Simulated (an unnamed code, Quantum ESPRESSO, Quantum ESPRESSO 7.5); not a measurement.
**Band offsets of the AlN/BP(110) superlattice, 5 + 5 layers, a = 4.385 Å**

Aim: valence and conduction offsets of the AlN/BP(110) superlattice, 5 + 5 layers, a = 4.385 Å from the line-up of mean potentials.

Program: Quantum ESPRESSO 7.5. Level of theory: plane-wave DFT, LDA, GBRV ultrasoft pseudopotentials (cross-check by the unnamed code with PAW datasets). Results are calculated unless marked as measured.

### 1. Starting point

The cell holds 20 atoms: 5 Al, 5 N, 5 B and 5 P. Cell: a = 4.385 Å, b = 3.101 Å, c = 15.503 Å, α = 90.0°, β = 90.0°, γ = 90.0°. Regions: AlN, 10 atoms (5 Al and 5 N); BP, 10 atoms (5 B and 5 P). The structure's axis is c.

As a file:

```
CELL_PARAMETERS angstrom
4.38500 0.00000 0.00000
0.00000 3.10066 0.00000
0.00000 0.00000 15.50332
ATOMIC_POSITIONS crystal
Al 0.00000 0.00000 0.00000
N 0.25000 0.50000 0.00000
Al 0.50000 0.50000 0.10000
N 0.75000 0.00000 0.10000
Al 0.00000 0.00000 0.20000
N 0.25000 0.50000 0.20000
Al 0.50000 0.50000 0.30000
N 0.75000 0.00000 0.30000
Al 0.00000 0.00000 0.40000
N 0.25000 0.50000 0.40000
B 0.50000 0.50000 0.50000
P 0.75000 0.00000 0.50000
B 0.00000 0.00000 0.60000
P 0.25000 0.50000 0.60000
B 0.50000 0.50000 0.70000
P 0.75000 0.00000 0.70000
B 0.00000 0.00000 0.80000
P 0.25000 0.50000 0.80000
B 0.50000 0.50000 0.90000
P 0.75000 0.00000 0.90000
```

### 2. The superlattice in the unnamed code, atoms held

The atoms stay on the ideal cubic sites, so that each half of the superlattice is the very crystal whose bulk edges are computed below.

Contents of input.yaml:

```yaml
crystal:
  lattice:
    - [4.385, 0.0, 0.0]
    - [0.0, 3.1006632355, 0.0]
    - [0.0, 0.0, 15.5033161775]
  atoms:
    - { symbol: Al, position: [0.0, 0.0, 0.0] }
    - { symbol: "N", position: [0.25, 0.5, 0.0] }
    - { symbol: Al, position: [0.5, 0.5, 0.1] }
    - { symbol: "N", position: [0.75, 0.0, 0.1] }
    - { symbol: Al, position: [0.0, 0.0, 0.2] }
    - { symbol: "N", position: [0.25, 0.5, 0.2] }
    - { symbol: Al, position: [0.5, 0.5, 0.3] }
    - { symbol: "N", position: [0.75, 0.0, 0.3] }
    - { symbol: Al, position: [0.0, 0.0, 0.4] }
    - { symbol: "N", position: [0.25, 0.5, 0.4] }
    - { symbol: B, position: [0.5, 0.5, 0.5] }
    - { symbol: P, position: [0.75, 0.0, 0.5] }
    - { symbol: B, position: [0.0, 0.0, 0.6] }
    - { symbol: P, position: [0.25, 0.5, 0.6] }
    - { symbol: B, position: [0.5, 0.5, 0.7] }
    - { symbol: P, position: [0.75, 0.0, 0.7] }
    - { symbol: B, position: [0.0, 0.0, 0.8] }
    - { symbol: P, position: [0.25, 0.5, 0.8] }
    - { symbol: B, position: [0.5, 0.5, 0.9] }
    - { symbol: P, position: [0.75, 0.0, 0.9] }
kpoints:
  mp_grid: { grid: [6, 8, 1] }
hamiltonian:
  xc: lda
scf:
  occupations: { method: fermi_dirac, width: 0.02 }
  convergence: { dr2_threshold: 1.0e-08 }
output:
  eigenvalues: true
  write_potential: true
  write_density: true
  volumetric_format: npy
checkpoint:
  write: relax.run
  compress: false
  write_wavefunctions: false
```

Command:

```bash
$ dft run input.yaml --threads 2 --pin off --max-ram 4096MiB --backend cpu --events-out ev --progress --plain --runs-dir out
```

Numbers of over 12 decimals in the logs are rounded to 6 here.

Log:

```text
Engine: dft, x86_64-unknown-linux-gnu
Pseudopotentials: kind: paw
Pseudopotential: Al, paw, valence charge 3, recommended cutoff 420 eV (normal), Al.paw
Pseudopotential: N, paw, valence charge 5, recommended cutoff 420 eV (normal), N.paw
Pseudopotential: B, paw, valence charge 3, recommended cutoff 420 eV (normal), B.paw
Pseudopotential: P, paw, valence charge 5, recommended cutoff 420 eV (normal), P.paw
Functional definition: SPW92
  exchange = slater_x
  correlation = pw_c
Crystal: 20 atoms, lattice volume = 210.789 Å³
Basis set: ecut = 420 eV, 4099 PW (Γ)
Bands: 60, of which v1, the nominal top of the filled ones, is band 40 counted from 1 (39 counted from 0)
Symmetry: 4 space group operations
Space group: Pmm2 (ITA 25), of the structure as read, at distance tolerance 6.0e-5 Å
k-points: 20 of 48 (time reversal used)
Non-local potential: Al, projectors of the file, l = 0: 2, l = 1: 2, l = 2: 1
Non-local potential: N, projectors of the file, l = 0: 2, l = 1: 2, l = 2: 1
Non-local potential: B, projectors of the file, l = 0: 2, l = 1: 2, l = 2: 1
Non-local potential: P, projectors of the file, l = 0: 2, l = 1: 2, l = 2: 2
PAW form: soft (Blöchl's): semilocal exchange-correlation on the pseudo side does not see the compensation charge
PAW frozen core: Al, regenerated for the run's functional, and the local potential with it (the file was generated under x = pbe(κ = 0.804, μ = 0.219515), c = pbe(β = 0.066725))
PAW frozen core: N, regenerated for the run's functional, and the local potential with it (the file was generated under x = pbe(κ = 0.804, μ = 0.219515), c = pbe(β = 0.066725))
PAW frozen core: B, regenerated for the run's functional, and the local potential with it (the file was generated under x = pbe(κ = 0.804, μ = 0.219515), c = pbe(β = 0.066725))
PAW frozen core: P, regenerated for the run's functional, and the local potential with it (the file was generated under x = pbe(κ = 0.804, μ = 0.219515), c = pbe(β = 0.066725))
PAW one-centre angular grid: Al, 110 points (default); XC on 64 Gauss nodes
PAW one-centre angular grid: N, 110 points (default); XC on 64 Gauss nodes
PAW one-centre angular grid: B, 110 points (default); XC on 64 Gauss nodes
PAW one-centre angular grid: P, 110 points (default); XC on 64 Gauss nodes
Initial density: superposition of atomic densities (neutral atoms: chi_scale 0, normalization atom), corrected by the library's trained network
Initial wavefunctions: pseudopotential atomic-orbital guess
Functional: x = slater, c = lda
SCF iter   1: F=—  HF=-8826.012813 eV  |F-HF|=—  |Δ(HF+E_count)|=         —  Δρ=7.85e-3  dr2=3.04e-1  ethr=1.77e-3  ⟨swp⟩=7.2  Hψ=6174  notcnv=0  defer=109
preconditioner: auto → Resta (q_TF=auto, 2.321 Å⁻¹)  ε∞=4.9  [insulator: Δε(μ)=1.583 eV  Ē_g=11.595 eV  σ=0.020 eV  W_gap=1.00  n_scr=38 (ndim 8)  ℏωp=22.9 eV  f_vac=0.000  D(μ)=0.00/eV (n_scr^D=0)  ε∞_Penn≈4.9]
SCF iter   2: F=—  HF=-8825.969467 eV  |F-HF|=—  |Δ(HF+E_count)|=   4.33e-2  Δρ=3.62e-3  dr2=1.08e-1  ethr=3.80e-4  ⟨swp⟩=1.4  Hψ=1409  notcnv=0  defer=244
SCF iter   3: F=—  HF=-8825.951846 eV  |F-HF|=—  |Δ(HF+E_count)|=   1.76e-2  Δρ=8.40e-4  dr2=5.65e-3  ethr=1.35e-4  ⟨swp⟩=2.5  Hψ=1275  notcnv=0  defer=280
SCF iter   4: F=—  HF=-8825.950616 eV  |F-HF|=—  |Δ(HF+E_count)|=   1.23e-3  Δρ=2.95e-4  dr2=5.77e-4  ethr=7.07e-6  ⟨swp⟩=2.5  Hψ=1535  notcnv=0  defer=276
SCF iter   5: F=—  HF=-8825.950467 eV  |F-HF|=—  |Δ(HF+E_count)|=   1.49e-4  Δρ=8.52e-5  dr2=2.73e-5  ethr=7.22e-7  ⟨swp⟩=2.0  Hψ=1364  notcnv=0  defer=276
SCF iter   6: F=—  HF=-8825.950462 eV  |F-HF|=—  |Δ(HF+E_count)|=   5.01e-6  Δρ=2.41e-5  dr2=1.19e-6  ethr=3.42e-8  ⟨swp⟩=2.2  Hψ=1649  notcnv=0  defer=276
SCF iter   7: F=—  HF=-8825.950533 eV  |F-HF|=—  |Δ(HF+E_count)|=   7.14e-5  Δρ=4.50e-6  dr2=5.08e-8  ethr=1.49e-9  ⟨swp⟩=2.0  Hψ=1756  notcnv=0  defer=276
SCF iter   8: F=-8825.950533 eV  HF=-8825.950533 eV  |F-HF|=1.79e-9  |Δ(HF+E_count)|=   8.07e-9  Δρ=1.04e-6  dr2=2.54e-9  ethr=1.25e-11  ⟨swp⟩=15.6  Hψ=6316  notcnv=0
SCF 1 converged in 8 iterations: F = -8825.950533 eV  dr2 = 2.54e-9
  greatest PAW one-centre occupation: 0.792 electrons in one spin orbital (limit 2), on the P atom at site 19 (counted from 0), in its partial waves of l = 0
SCF converged after 8 iterations
Free energy (F): -8825.950533 eV
Harris-Foulkes:  -8825.950533 eV  (|F-HF|=1.79e-9)
Internal energy: -8825.950533 eV  (E = F + TS)
E sigma→0 (E₀):  -8825.950533 eV
Fermi energy:    9.956147 eV
--- Per-component energies (eV) ---
  E_band       = 209.087269
  E_kinetic    = 1427.406281
  E_local      = -1430.135724  (includes V_loc(G=0)·N_el)
  E_nonlocal   = 532.856383
  E_hartree    = 455.840918
  E_xc         = -983.019489
  E_vxc        = -1050.464223  (∫ρ·V_xc dr)
  E_paw        = -5875.866120  (= ΣΔE_a)
  E_vpaw       = -182.258483  (= ΣTr[D̂ρ^β])
  E_aug_tail   = 0.000442  (compensation charges beyond the density's cutoff)
  E_ewald      = -2954.527955
  E_core_change = 1.494732  (= ΣΔE_core)
  E_smearing   = -0.000000  (= −TS)
  E_closure    = -0.000000  (closes the sum)
  Σ components = -8825.950533   (vs F -8825.950533, Δ=0.00e0)
--- Band table (eV; the first three rows and the last of 20) ---
  k-point 0: bands = [... 36 lower, 8.6861, 8.9889, 9.0245, 9.2440, 10.7951, 11.0031, 11.7049, 11.9106, ... 16 higher]
  k-point 1: bands = [... 36 lower, 7.7474, 8.1538, 8.4924, 8.9127, 11.2029, 11.9614, 12.3775, 12.5094, ... 16 higher]
  k-point 2: bands = [... 36 lower, 6.7605, 6.8182, 7.3244, 8.5466, 11.4554, 11.6759, 11.8930, 12.3028, ... 16 higher]
  k-point 19: bands = [... 36 lower, 7.3378, 7.3379, 7.5308, 7.7632, 12.7261, 12.9963, 13.0683, 13.4906, ... 16 higher]
```

Run time: 12 s. Hardware: 2 threads of Intel Xeon Platinum 8375C at 2.90GHz (Ice Lake), shared host; peak memory 0.59 GiB.

Read from the output:

```
free energy         : -8825.9505 eV
Fermi energy        : 9.956 eV
gap by band count   : 1.425 eV
symmetry operations : 4
```

### 3. Self-consistent run of bulk AlN

Each bulk is run alone at the common lattice constant, to place its band edges against its own mean potential.

Level of this step: plane-wave DFT, LDA, GBRV ultrasoft pseudopotentials (Quantum ESPRESSO 7.5).

System of this step: AlN, zinc blende at a = 4.385 Å. It takes space group F-43m (No. 216, cubic). Conventional cell: a = 4.385 Å, b = 4.385 Å, c = 4.385 Å, α = 90.00°, β = 90.00°, γ = 90.00°. Nearest to Al lie 4 N at 1.90 Å. N has 4 Al at 1.90 Å nearest. Farther neighbours and most contacts between anions are not listed.

Contents of a.in:

```
&control
  prefix = 'a'
  outdir = './out'
  pseudo_dir = './pseudo'
  calculation = 'scf'
  tprnfor = .true.
/
&system
  ibrav = 0
  nat = 4
  ntyp = 2
  ecutwfc = 40
  ecutrho = 200
  occupations = 'smearing'
  smearing = 'fd'
  degauss = 0.002
/
&electrons
  conv_thr = 1e-07
  mixing_beta = 0.5
  electron_maxstep = 120
/
ATOMIC_SPECIES
  Al  26.9815  al_lda_v1.uspp.F.UPF
  N   14.0070  n_lda_v1.2.uspp.F.UPF
CELL_PARAMETERS angstrom
  4.38500000000000 0.00000000000000 0.00000000000000
  0.00000000000000 3.10066323550301 0.00000000000000
  0.00000000000000 0.00000000000000 3.10066323550301
ATOMIC_POSITIONS crystal
  Al  0.000000000000 0.000000000000 0.000000000000
  N   0.250000000000 0.500000000000 0.000000000000
  Al  0.500000000000 0.500000000000 0.500000000000
  N   0.750000000000 0.000000000000 0.500000000000
K_POINTS automatic
  6 8 8 0 0 0
```

Command:

```bash
$ OMP_NUM_THREADS=1 mpirun -n 2 pw.x -nk 2 -in a.in > a.out
```

Log:

```text
Program PWSCF v.7.5 starts
[citation notice left out]

     Parallel version (MPI & OpenMP), running on       2 processor cores
     Number of MPI processes:                 2
     Threads/MPI process:                     1

     MPI processes distributed on     1 nodes
[...]
Current dimensions of program PWSCF are:
     Max number of different atomic species (ntypx) = 10
     Max number of k-points (npk) =  40000
     Max angular momentum in pseudopotentials (lmaxx) =  4
     Found identity + ( -0.5000 -0.5000 -0.5000) symmetry
     This is a supercell, fractional translations are disabled
     Message from routine setup:
     using ibrav=0 with symmetry is DISCOURAGED, use correct ibrav instead

     K-points division:     npool     =       2
     Subspace diagonalization in iterative solution of the eigenvalue problem:
     a serial algorithm will be used

     G-vector sticks info
     --------------------
     sticks:   dense  smooth     PW     G-vecs:    dense   smooth      PW
     Sum         775     619    203                13637     9789    1787

     Using Slab Decomposition

     bravais-lattice index     =            0
     lattice parameter (alat)  =       8.2864  a.u.
     unit-cell volume          =     284.4955 (a.u.)^3
     number of atoms/cell      =            4
     number of atomic types    =            2
     number of electrons       =        16.00
     number of Kohn-Sham states=           12
     kinetic-energy cutoff     =      40.0000  Ry
     charge density cutoff     =     200.0000  Ry
     scf convergence threshold =      1.0E-07
     mixing beta               =       0.5000
     number of iterations used =            8  plain     mixing
     Exchange-correlation= SLA  PZ   NOGX NOGC
                           (   1   1   0   0   0   0   0)

     celldm(1)=   8.286449  celldm(2)=   0.000000  celldm(3)=   0.000000
     celldm(4)=   0.000000  celldm(5)=   0.000000  celldm(6)=   0.000000

     crystal axes: (cart. coord. in units of alat)
               a(1) = (   1.000000   0.000000   0.000000 )
               a(2) = (   0.000000   0.707107   0.000000 )
               a(3) = (   0.000000   0.000000   0.707107 )

     reciprocal axes: (cart. coord. in units 2 pi/alat)
               b(1) = (  1.000000  0.000000  0.000000 )
               b(2) = (  0.000000  1.414214  0.000000 )
               b(3) = (  0.000000  0.000000  1.414214 )

     PseudoPot. # 1 for Al read from file:
     ./pseudo/al_lda_v1.uspp.F.UPF
     Pseudo is Ultrasoft + core correction, Zval =  3.0
     Generated by new atomic code, or converted to UPF format
     Using radial grid of  893 points,  3 beta functions with:
                l(1) =   0
                l(2) =   1
                l(3) =   2
     Q(r) pseudized with  8 coefficients,  rinner =    0.900   0.900   0.900
                                                       0.900   0.900

     PseudoPot. # 2 for N  read from file:
     ./pseudo/n_lda_v1.2.uspp.F.UPF
     Pseudo is Ultrasoft + core correction, Zval =  5.0
     Generated by new atomic code, or converted to UPF format
     Using radial grid of  729 points,  4 beta functions with:
                l(1) =   0
                l(2) =   0
                l(3) =   1
                l(4) =   1
     Q(r) pseudized with  8 coefficients,  rinner =    0.900   0.900   0.900

     atomic species   valence    mass     pseudopotential
     Al                3.00    26.98150     Al( 1.00)
     N                 5.00    14.00700     N ( 1.00)

      8 Sym. Ops. (no inversion) found

   Cartesian axes

     site n.     atom                  positions (alat units)
         1        Al     tau(   1) = (   0.0000000   0.0000000   0.0000000  )
         2        N      tau(   2) = (   0.2500000   0.3535534   0.0000000  )
         3        Al     tau(   3) = (   0.5000000   0.3535534   0.3535534  )
         4        N      tau(   4) = (   0.7500000   0.0000000   0.3535534  )

     number of k points=    60  Fermi-Dirac smearing, width (Ry)=  0.0020
                       cart. coord. in units 2pi/alat
        k(    1) = (   0.0000000   0.0000000   0.0000000), wk =   0.0052083
        k(    2) = (   0.0000000   0.0000000   0.1767767), wk =   0.0208333
        k(    3) = (   0.0000000   0.0000000   0.3535534), wk =   0.0208333
        k(    4) = (   0.0000000   0.0000000   0.5303301), wk =   0.0208333
        k(    5) = (   0.0000000   0.0000000  -0.7071068), wk =   0.0104167
        k(    6) = (   0.0000000   0.1767767   0.1767767), wk =   0.0208333
        k(    7) = (   0.0000000   0.1767767   0.3535534), wk =   0.0416667
        k(    8) = (   0.0000000   0.1767767   0.5303301), wk =   0.0416667
        k(    9) = (   0.0000000   0.1767767  -0.7071068), wk =   0.0208333
        k(   10) = (   0.0000000   0.3535534   0.3535534), wk =   0.0208333
[...]
k(   60) = (  -0.5000000  -0.7071068  -0.7071068), wk =   0.0052083

     Dense  grid:    13637 G-vectors     FFT dimensions: (  40,  27,  27)

     Smooth grid:     9789 G-vectors     FFT dimensions: (  36,  24,  24)

     Initial potential from superposition of free atoms

     starting charge      15.9956, renormalised to      16.0000
     Starting wfcs are   16 randomized atomic wfcs

     Self-consistent Calculation

     iteration #  1     ecut=    40.00 Ry     beta= 0.50
     Davidson diagonalization with overlap
     ethr =  1.00E-02,  avg # of iterations =  3.6

     total energy              =     -53.66367646 Ry
     estimated scf accuracy    <       1.21831168 Ry

     iteration #  2     ecut=    40.00 Ry     beta= 0.50
[...]
total energy              =     -54.01692786 Ry
     estimated scf accuracy    <       0.17148555 Ry

     iteration #  3     ecut=    40.00 Ry     beta= 0.50
[...]
total energy              =     -54.03713594 Ry
     estimated scf accuracy    <       0.00883750 Ry

     iteration #  4     ecut=    40.00 Ry     beta= 0.50
[...]
total energy              =     -54.03854845 Ry
     estimated scf accuracy    <       0.00399316 Ry

     iteration #  5     ecut=    40.00 Ry     beta= 0.50
[...]
total energy              =     -54.03880316 Ry
     estimated scf accuracy    <       0.00037100 Ry

     iteration #  6     ecut=    40.00 Ry     beta= 0.50
[...]
total energy              =     -54.03881125 Ry
     estimated scf accuracy    <       0.00007400 Ry

     iteration #  7     ecut=    40.00 Ry     beta= 0.50
[...]
total energy              =     -54.03882506 Ry
     estimated scf accuracy    <       0.00000076 Ry

     iteration #  8     ecut=    40.00 Ry     beta= 0.50
[...]
total energy              =     -54.03882548 Ry
     estimated scf accuracy    <       0.00000011 Ry

     iteration #  9     ecut=    40.00 Ry     beta= 0.50
[...]
End of self-consistent calculation

          k = 0.0000 0.0000 0.0000 (  1229 PWs)   bands (ev):

    -8.2727  -5.5068   1.5894   4.7202   4.7202   6.5493   6.5493   6.5493
     9.7633  10.6431  14.8171  18.6559

          k = 0.0000 0.0000 0.1768 (  1218 PWs)   bands (ev):

    -8.1180  -5.4934   1.7585   4.0210   4.8286   5.7691   6.3721   6.5449
    10.3919  11.3202  15.3583  18.2594

          k = 0.0000 0.0000 0.3536 (  1224 PWs)   bands (ev):

    -7.6757  -5.5212   2.2269   2.8536   4.3194   5.1314   5.8410   6.4973
    11.5827  12.5420  16.3340  17.5941

          k = 0.0000 0.0000 0.5303 (  1208 PWs)   bands (ev):

    -7.0206  -5.7602   2.0496   2.9929   3.0739   5.0075   5.5591   6.3296
    12.9165  13.7288  16.2229  16.5088

          k = 0.0000 0.0000-0.7071 (  1232 PWs)   bands (ev):

    -6.3067  -6.3067   2.1503   2.1503   4.0205   4.0205   5.9988   5.9988
    14.2013  14.2013  15.5036  15.5036

          k = 0.0000 0.1768 0.1768 (  1211 PWs)   bands (ev):

    -7.9658  -5.4753   1.9240   4.0947   4.1983   5.4244   6.2276   6.2276
    11.0057  11.8184  15.8569  17.7487

[...]
the Fermi energy is     8.6257 ev

!    total energy              =     -54.03882542 Ry
     estimated scf accuracy    <       0.00000007 Ry
     smearing contrib. (-TS)   =       0.00000000 Ry
     internal energy E=F+TS    =     -54.03882542 Ry

     The total energy is F=E-TS. E is the sum of the following terms:
     one-electron contribution =      -2.30288766 Ry
     hartree contribution      =      11.22372252 Ry
     xc contribution           =     -19.52890040 Ry
     ewald contribution        =     -43.43075989 Ry

     convergence has been achieved in   9 iterations

     Forces acting on atoms (cartesian axes, Ry/au):

     atom    1 type  1   force =     0.00000000    0.00000000    0.00000000
     atom    2 type  2   force =     0.00000140    0.00000000    0.00000000
     atom    3 type  1   force =     0.00000000    0.00000000    0.00000000
     atom    4 type  2   force =    -0.00000140    0.00000000    0.00000000

     Total force =     0.000002     Total SCF correction =     0.000002
     SCF correction compared to forces is large: reduce conv_thr to get better values

[...]
=------------------------------------------------------------------------------=
   JOB DONE.
=------------------------------------------------------------------------------=
```

Read from the output:

- free energy: -735.2357 eV
- Fermi energy: 8.626 eV

The run needed 9 iterations to bring the estimated error under 1e-07 Ry.

[end of part 1 of 7]

[Logs are printed without paths, hosts, clocks, repeated set-up lines and the standing remarks that a program may print on its own settings, such as how far it seeks lower states.]

[Hosts, paths, dates, database ids (printed as entryN), source tags and the programs' standing remarks are cut or masked in the printed files.]

[Maps of the electrostatic potential energy from the unnamed code leave out the sawtooth potential of an applied field or a dipole correction, so their vacuum need not be flat; planar profiles and work functions include it.]
